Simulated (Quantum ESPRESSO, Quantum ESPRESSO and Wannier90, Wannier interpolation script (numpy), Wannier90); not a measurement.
# honeycomb sheet of SnPb: intrinsic spin Hall effect

Wanted: a Wannier model of honeycomb sheet of SnPb with spin–orbit coupling and its spin Hall conductivity.

Main program and level: Quantum ESPRESSO and Wannier90; PBE, plane waves, spinors with spin–orbit coupling; Wannier interpolation.

**1. The starting structure**

The cell holds 2 atoms: 1 Sn and 1 Pb. Its edges and angles: a = 4.826 Å, b = 4.826 Å, c = 13.600 Å, α = 90.0°, β = 90.0°, γ = 120.0°. own sheet built from covalent radii, 13 A of vacuum; start for a relaxation. Vacuum lies along c.

 

**2. Coarse relaxation**

The built sheet is only a guess, so atoms and in-plane cell are relaxed first, cheaply: no spin–orbit coupling and a coarse mesh. The height of the cell is held.

Contents of relax.in:

```
&control
  calculation = 'vc-relax', prefix = 'w', outdir = './tmp', pseudo_dir = './pseudo', forc_conv_thr = 2e-03, etot_conv_thr = 1e-5, nstep = 45
/
&system
  ibrav = 0, nat = 2, ntyp = 2
  ecutwfc = 65
  occupations = 'smearing', smearing = 'fd', degauss = 0.003675
/
&electrons
  conv_thr = 1e-09, mixing_beta = 0.4, electron_maxstep = 100
/
&ions
/
&cell
  cell_dofree = '2Dxy', press_conv_thr = 2.0
/
CELL_PARAMETERS angstrom
 4.8257120000 0.0000000000 0.0000000000
 -2.4128560000 4.1791900000 0.0000000000
 0.0000000000 0.0000000000 13.6000000000
ATOMIC_SPECIES
 Sn 1.0 Sn.upf
 Pb 1.0 Pb.upf
ATOMIC_POSITIONS crystal
 Sn 0.3333333300 0.6666666700 0.5220588200
 Pb 0.6666666700 0.3333333300 0.4779411800
K_POINTS automatic
 4 4 1 0 0 0
```

Launch:

```bash
$ OMP_NUM_THREADS=1 mpirun -n 4 pw.x -nk 4 -in relax.in > relax.out
```

Output:

```text
[excerpt: banner, timings and solver notes left out]
Program PWSCF v.7.5 starts
     bravais-lattice index     =            0
     lattice parameter (alat)  =       9.1193  a.u.
     unit-cell volume          =    1850.9259 (a.u.)^3
     number of atoms/cell      =            2
     number of atomic types    =            2
     number of electrons       =        28.00
     number of Kohn-Sham states=           18
[...]
Called by electrons:
     Called by c_bands:
     Called by *egterg:
     Called by h_psi:
                                        0.00s GPU  (     465 calls)
     General routines
     Parallel routines
=------------------------------------------------------------------------------=
   JOB DONE.
=------------------------------------------------------------------------------=
=------------------------------------------------------------------------------=
   JOB DONE.
=------------------------------------------------------------------------------=
[key lines of the parts left out:]
!    total energy              =    -298.29864004 Ry
the Fermi energy is    -1.1292 ev
convergence has been achieved in  11 iterations
```

Run time: 67 s. Hardware: 4 MPI ranks of Arm Neoverse V2, shared host; 4.4 min of CPU time.

Over 13 geometries the lattice constant goes from 4.826 to 4.840 Å and the thickness between the outer atoms from 0.60 to 0.86 Å; the total force ends at 0.0034 eV/Å.

**3. Relaxation**

A finer mesh and a tighter force limit finish the relaxation; a new start also renews the basis for the changed cell.

Contents of relax.in:

```
&control
  calculation = 'vc-relax', prefix = 'w', outdir = './tmp', pseudo_dir = './pseudo', forc_conv_thr = 4e-04, etot_conv_thr = 1e-5, nstep = 45
/
&system
  ibrav = 0, nat = 2, ntyp = 2
  ecutwfc = 65
  occupations = 'smearing', smearing = 'fd', degauss = 0.003675
/
&electrons
  conv_thr = 1e-09, mixing_beta = 0.4, electron_maxstep = 100
/
&ions
/
&cell
  cell_dofree = '2Dxy', press_conv_thr = 0.5
/
CELL_PARAMETERS angstrom
 4.8396478298 0.0000000000 0.0000000000
 -2.4198239149 4.1912579660 0.0000000000
 0.0000000000 0.0000000000 13.6000000000
ATOMIC_SPECIES
 Sn 1.0 Sn.upf
 Pb 1.0 Pb.upf
ATOMIC_POSITIONS crystal
 Sn 0.3333333333 0.6666666667 0.5317542801
 Pb 0.6666666667 0.3333333333 0.4682457199
K_POINTS automatic
 5 5 1 0 0 0
```

Output:

```text
[excerpt: banner, timings and solver notes left out]
[banner, memory and clock lines left out]
     bravais-lattice index     =            0
     lattice parameter (alat)  =       9.1456  a.u.
     unit-cell volume          =    1861.6313 (a.u.)^3
     number of atoms/cell      =            2
     number of atomic types    =            2
     number of electrons       =        28.00
     number of Kohn-Sham states=           18
[...]
total   stress  (Ry/bohr**3)                   (kbar)     P=       -0.66
  -0.00000358  -0.00000000  -0.00000000           -0.53       -0.00       -0.00
  -0.00000000  -0.00000358  -0.00000000           -0.00       -0.53       -0.00
   0.00000000   0.00000000  -0.00000620            0.00        0.00       -0.91
     XML data file, charge density, pseudopotentials, collected wavefunctions
                                        0.00s GPU  (     412 calls)
                                        0.00s GPU  (     412 calls)
[key lines of the parts left out:]
!    total energy              =    -298.30034025 Ry
the Fermi energy is    -1.1014 ev
convergence has been achieved in  11 iterations
```

It took 49 s on 4 MPI ranks.

Over 6 geometries the lattice constant goes from 4.840 to 4.834 Å and the thickness between the outer atoms from 0.86 to 0.87 Å; the total force ends at 0.0094 eV/Å.

**4. Self-consistent run**

A spin Hall current needs spin–orbit coupling here, so the states are spinors from the start. The run fixes the density and the energy scale for the windows of the Wannier step.

Contents of scf.in:

```
&control
  calculation = 'scf', prefix = 'w', outdir = './tmp', pseudo_dir = './pseudo'
/
&system
  ibrav = 0, nat = 2, ntyp = 2
  ecutwfc = 61
  occupations = 'smearing', smearing = 'fd', degauss = 0.003675
  nbnd = 39
  noncolin = .true., lspinorb = .true.
/
&electrons
  conv_thr = 1e-09, mixing_beta = 0.4, mixing_mode = 'plain', electron_maxstep = 100
/
CELL_PARAMETERS angstrom
 4.83378872 0.00000000 0.00000000
 -2.41689436 4.18618383 0.00000000
 0.00000000 0.00000000 13.60000000
ATOMIC_SPECIES
 Sn 1.0 Sn.upf
 Pb 1.0 Pb.upf
ATOMIC_POSITIONS crystal
 Sn 0.33333333 0.66666667 0.53211437
 Pb 0.66666667 0.33333333 0.46788563
K_POINTS automatic
 5 5 1 0 0 0
```

Launch:

```bash
$ OMP_NUM_THREADS=1 mpirun -n 4 pw.x -nk 4 -in scf.in > scf.out
```

Output:

```text
[excerpt: banner, timings and solver notes left out]
[banner, memory and clock lines left out]
     bravais-lattice index     =            0
     lattice parameter (alat)  =       9.1345  a.u.
     unit-cell volume          =    1857.1264 (a.u.)^3
     number of atoms/cell      =            2
     number of atomic types    =            2
     number of electrons       =        28.00
     number of Kohn-Sham states=           39
     kinetic-energy cutoff     =      61.0000  Ry
     charge density cutoff     =     244.0000  Ry
     scf convergence threshold =      1.0E-09
     mixing beta               =       0.4000
     number of iterations used =            8  plain     mixing
     Exchange-correlation= PBE
                           (   1   4   3   4   0   0   0)
     Non magnetic calculation with spin-orbit
     celldm(1)=   9.134537  celldm(2)=   0.000000  celldm(3)=   0.000000
     celldm(4)=   0.000000  celldm(5)=   0.000000  celldm(6)=   0.000000
     crystal axes: (cart. coord. in units of alat)
               a(1) = (   1.000000   0.000000   0.000000 )
               a(2) = (  -0.500000   0.866025   0.000000 )
               a(3) = (   0.000000   0.000000   2.813528 )
     reciprocal axes: (cart. coord. in units 2 pi/alat)
               b(1) = (  1.000000  0.577350 -0.000000 )
               b(2) = (  0.000000  1.154701  0.000000 )
               b(3) = (  0.000000 -0.000000  0.355426 )
     PseudoPot. # 1 for Sn read from file:
     ./pseudo/Sn.upf
     Pseudo is Norm-conserving + core correction, Zval = 14.0
     Generated using ONCVPSP code by D. R. Hamann
     PseudoPot. # 2 for Pb read from file:
     ./pseudo/Pb.upf
     Pseudo is Norm-conserving + core correction, Zval = 14.0
     Generated using ONCVPSP code by D. R. Hamann
     atomic species   valence    mass     pseudopotential
     Sn               14.00     1.00000     Sn( 1.00)
     Pb               14.00     1.00000     Pb( 1.00)
      6 Sym. Ops. (no inversion) found
   Cartesian axes
     site n.     atom                  positions (alat units)
         1        Sn     tau(   1) = (  -0.0000000   0.5773503   1.4971187  )
         2        Pb     tau(   2) = (   0.5000000   0.2886751   1.3164093  )
     number of k points=     5  Fermi-Dirac smearing, width (Ry)=  0.0037
                       cart. coord. in units 2pi/alat
        k(    1) = (   0.0000000   0.0000000   0.0000000), wk =   0.0400000
        k(    2) = (   0.0000000   0.2309401   0.0000000), wk =   0.2400000
[... cut ...]
     total energy              =    -297.93970239 Ry
     estimated scf accuracy    <          6.1E-09 Ry
     iteration #  9     ecut=    61.00 Ry     beta= 0.40
     End of self-consistent calculation
          k = 0.0000 0.0000 0.0000 ( 14895 PWs)   bands (ev):
   -22.8964 -22.8964 -22.8715 -22.8715 -21.8635 -21.8635 -21.8507 -21.8507
   -21.8315 -21.8315 -18.9881 -18.9881 -18.9690 -18.9690 -16.4386 -16.4386
   -16.4079 -16.4079 -16.4069 -16.4069 -10.6162 -10.6162  -4.9091  -4.9091
    -1.8147  -1.8147  -1.1360  -1.1360  -0.7241  -0.7241   1.1000   1.1000
     1.9775   1.9775   2.5640   2.5640   3.0993   3.0994   3.3884
          k = 0.0000 0.2309 0.0000 ( 14968 PWs)   bands (ev):
   -22.8967 -22.8964 -22.8719 -22.8719 -21.8647 -21.8643 -21.8505 -21.8504
   -21.8316 -21.8314 -18.9908 -18.9869 -18.9668 -18.9660 -16.4445 -16.4297
   -16.4125 -16.4106 -16.4043 -16.3980 -10.3223 -10.3191  -5.6652  -5.6043
    -2.6839  -2.2106  -1.8104  -1.5755   0.1409   0.2426   0.9254   1.0867
     2.2132   2.3373   3.0832   3.2320   3.3691   3.4172   3.7074
          k = 0.0000 0.4619 0.0000 ( 14962 PWs)   bands (ev):
   -22.8966 -22.8964 -22.8721 -22.8721 -21.8659 -21.8654 -21.8495 -21.8494
   -21.8317 -21.8315 -18.9887 -18.9867 -18.9649 -18.9641 -16.4407 -16.4309
   -16.4144 -16.4131 -16.3966 -16.3921  -9.5833  -9.5790  -7.1091  -7.0996
    -2.5688  -2.3828  -2.0335  -1.9690  -0.2632  -0.1595   0.5611   0.5786
     3.1741   3.2184   4.1041   4.1462   4.3755   4.3988   4.7639
          k = 0.2000 0.3464 0.0000 ( 14939 PWs)   bands (ev):
   -22.8968 -22.8962 -22.8725 -22.8712 -21.8657 -21.8651 -21.8508 -21.8484
   -21.8334 -21.8293 -18.9899 -18.9865 -18.9720 -18.9570 -16.4456 -16.4241
   -16.4184 -16.4089 -16.4032 -16.3899  -9.7817  -9.7762  -6.7567  -6.6860
    -3.0222  -2.5688  -2.1520  -1.9242   0.0943   0.2604   1.4121   1.7552
     2.4049   2.6262   3.4696   3.5811   3.6763   3.6929   4.4099
          k = 0.2000 0.5774 0.0000 ( 14930 PWs)   bands (ev):
   -22.8968 -22.8959 -22.8731 -22.8710 -21.8660 -21.8659 -21.8507 -21.8473
   -21.8349 -21.8281 -18.9872 -18.9862 -18.9773 -18.9516 -16.4443 -16.4253
   -16.4193 -16.4093 -16.4016 -16.3845  -9.1927  -9.1794  -7.6464  -7.5578
    -3.4827  -3.0642  -1.6327  -1.3414  -0.6029  -0.5330   1.7456   2.0574
     3.0274   3.1656   3.7058   3.9176   4.4992   4.5192   4.7463
     the Fermi energy is    -0.9362 ev
!    total energy              =    -297.93970240 Ry
     estimated scf accuracy    <          8.5E-10 Ry
     smearing contrib. (-TS)   =      -0.00006205 Ry
     internal energy E=F+TS    =    -297.93964034 Ry
     The total energy is F=E-TS. E is the sum of the following terms:
     one-electron contribution =    -510.29832046 Ry
     hartree contribution      =     262.83511306 Ry
     xc contribution           =     -83.65337892 Ry
     ewald contribution        =      33.17694598 Ry
     convergence has been achieved in   9 iterations
     XML data file, charge density, pseudopotentials, collected wavefunctions
                                        0.00s GPU  (     103 calls)
                                        0.00s GPU  (     103 calls)
```

Wall time 33 s (4 MPI ranks).

This step gave:

* Fermi energy: -0.9362 eV

The run, held to time reversal, converged; its Fermi energy lies at -0.94 eV on this program's zero.

**5. States along a path**

A path that lies mostly off the mesh serves as the test of the interpolation.

Contents of bands.in:

```
&control
  calculation = 'bands', prefix = 'w', outdir = './tmp', pseudo_dir = './pseudo', verbosity = 'low'
/
&system
  ibrav = 0, nat = 2, ntyp = 2
  ecutwfc = 61
  occupations = 'smearing', smearing = 'fd', degauss = 0.003675
  nbnd = 39
  noncolin = .true., lspinorb = .true.
/
&electrons
  conv_thr = 1e-09, mixing_beta = 0.4, mixing_mode = 'plain', electron_maxstep = 100, diago_full_acc = .true.
/
CELL_PARAMETERS angstrom
 4.83378872 0.00000000 0.00000000
 -2.41689436 4.18618383 0.00000000
 0.00000000 0.00000000 13.60000000
ATOMIC_SPECIES
 Sn 1.0 Sn.upf
 Pb 1.0 Pb.upf
ATOMIC_POSITIONS crystal
 Sn 0.33333333 0.66666667 0.53211437
 Pb 0.66666667 0.33333333 0.46788563
K_POINTS crystal_b
4
 0.00000000 0.00000000 0.00000000 10
 0.50000000 0.00000000 0.00000000 10
 0.33333333 0.33333333 0.00000000 10
 0.00000000 0.00000000 0.00000000 10
```

Launch:

```bash
$ OMP_NUM_THREADS=1 mpirun -n 4 pw.x -nk 4 -in bands.in > bands.out
```

Output:

```text
[excerpt: banner, timings and solver notes left out]
[banner, memory and clock lines left out]
     bravais-lattice index     =            0
     lattice parameter (alat)  =       9.1345  a.u.
     unit-cell volume          =    1857.1264 (a.u.)^3
     number of atoms/cell      =            2
     number of atomic types    =            2
     number of electrons       =        28.00
     number of Kohn-Sham states=           39
     kinetic-energy cutoff     =      61.0000  Ry
     charge density cutoff     =     244.0000  Ry
     Exchange-correlation= PBE
[...]
1.9683   2.0305   2.5343   2.5912   3.1143   3.1449   3.4138
          k = 0.0000 0.0000 0.0000 ( 14895 PWs)   bands (ev):
   -22.8965 -22.8965 -22.8715 -22.8715 -21.8636 -21.8636 -21.8507 -21.8507
   -21.8315 -21.8315 -18.9880 -18.9880 -18.9689 -18.9689 -16.4385 -16.4385
   -16.4078 -16.4078 -16.4068 -16.4068 -10.6162 -10.6162  -4.9091  -4.9091
    -1.8147  -1.8147  -1.1360  -1.1360  -0.7241  -0.7241   1.1000   1.1000
     1.9775   1.9775   2.5640   2.5640   3.0993   3.0993   3.3884
     XML data file, pseudopotentials, collected wavefunctions
                                        0.00s GPU  (     686 calls)
                                        0.00s GPU  (     686 calls)
```

It took 2.2 min on 4 MPI ranks; 8.7 min of CPU time.

**6. Non-self-consistent run**

This interface needs every point of a uniform mesh, without symmetry, and many empty states for the outer window.

Contents of nscf.in:

```
&control
  calculation = 'nscf', prefix = 'w', outdir = './tmp', pseudo_dir = './pseudo', verbosity = 'low'
/
&system
  ibrav = 0, nat = 2, ntyp = 2
  ecutwfc = 61
  occupations = 'smearing', smearing = 'fd', degauss = 0.003675
  nbnd = 74
  noncolin = .true., lspinorb = .true.
  nosym = .true., noinv = .true.
/
&electrons
  conv_thr = 1e-09, mixing_beta = 0.4, mixing_mode = 'plain', electron_maxstep = 100, diago_full_acc = .true.
/
CELL_PARAMETERS angstrom
 4.83378872 0.00000000 0.00000000
 -2.41689436 4.18618383 0.00000000
 0.00000000 0.00000000 13.60000000
ATOMIC_SPECIES
 Sn 1.0 Sn.upf
 Pb 1.0 Pb.upf
ATOMIC_POSITIONS crystal
 Sn 0.33333333 0.66666667 0.53211437
 Pb 0.66666667 0.33333333 0.46788563
K_POINTS crystal
16
 0.0000000000 0.0000000000 0.0000000000 0.06250000
 0.0000000000 0.2500000000 0.0000000000 0.06250000
 0.0000000000 0.5000000000 0.0000000000 0.06250000
 ... (the rest of the uniform mesh)
```

Launch:

```bash
$ OMP_NUM_THREADS=1 mpirun -n 4 pw.x -nk 4 -in nscf.in > nscf.out
```

Output:

```text
[excerpt: banner, timings and solver notes left out]
[banner, memory and clock lines left out]
     bravais-lattice index     =            0
     lattice parameter (alat)  =       9.1345  a.u.
     unit-cell volume          =    1857.1264 (a.u.)^3
     number of atoms/cell      =            2
     number of atomic types    =            2
     number of electrons       =        28.00
     number of Kohn-Sham states=           74
     kinetic-energy cutoff     =      61.0000  Ry
     charge density cutoff     =     244.0000  Ry
[...]
5.2681   5.2793   5.4501   5.4565   5.8976   5.9386   6.7758   6.8718
     6.9920   7.0671   7.2151   7.2748   7.3415   7.3763   7.8552   7.9153
     8.0484   8.2607   8.6023   8.6281   8.9200   9.0348   9.2590   9.3129
     9.5042   9.5513  10.6190  10.6492  10.7082  10.7350  11.1926  11.2073
    11.2939  11.2958
     the Fermi energy is    -0.9301 ev
     (compare with:    -0.9362 eV, computed in scf)
     XML data file, pseudopotentials, collected wavefunctions
                                        0.00s GPU  (     278 calls)
                                        0.00s GPU  (     278 calls)
```

It took 2.6 min on 4 MPI ranks; 10 min of CPU time.

**7. Overlaps, projections and spin matrices**

Overlaps between neighbouring points give spreads and the position operator; the spin matrices serve the spin current.

Contents of pw2wan.in:

```
&inputpp
  outdir = './tmp', prefix = 'w', seedname = 'w'
  write_mmn = .true., write_amn = .true., write_spn = .true., spn_formatted = .true.
/
```

Launch:

```bash
$ OMP_NUM_THREADS=1 mpirun -n 4 pw2wannier90.x -in pw2wan.in > pw2wannier90.out
```

Output:

```text
[excerpt: banner, timings and solver notes left out]
[banner, memory and clock lines left out]
     Reading nscf_save data
     ./tmp/w.save/
     IMPORTANT: XC functional enforced from input :
     Exchange-correlation= PBE
                           (   1   4   3   4   0   0   0)
     Any further DFT definition will be discarded
     Please, verify this is what you really want
     Reading collected, re-writing distributed wavefunctions
      Spin CASE ( non-collinear )
  Wannier mode is: standalone
  -----------------
  *** Reading nnkp
  -----------------
[...]
-0.000005    0.577353    1.497106  1  1  1    1.000000
[... cut ...]
  *** Compute  A projections
  Number of local k points =       16
  AMN calculated
  ---------------
  *** Compute  M
  ---------------
  Number of local k points =       16
  MMN calculated
  ------------------
  *** Compute  Spin
  ------------------
  Number of local k points =       16
  SPIN calculated
  *** Orbital terms are not computed
  *** SHC terms are not computed
  ----------------
  *** Write bands
  ----------------
  *** Plot info is not printed
  *** Parity info is not printed
  ------------
  *** Stop pp
  ------------
     Internal routines:
     Internal routines:
```

Wall time 19 s (4 MPI ranks); 76 s of CPU time.

(Part 1 of 3 ends here.)

[Logs and program files are shortened in this print: banners, set-up blocks, solver, clock and traceback lines can be left out without a mark of their own.]

[Logs are printed without paths, hosts, clocks, repeated set-up lines and the standing remarks that a program may print on its own settings, such as how far it seeks lower states.]

[Hosts, paths, dates, database ids (printed as entryN), source tags and the programs' standing remarks are cut or masked in the printed files.]

[Where a cell is said to come from a database of computed structures, the database is the Materials Project.]

[Lattice constants of own cells that a recipe calls measured were typed without a cited source.]
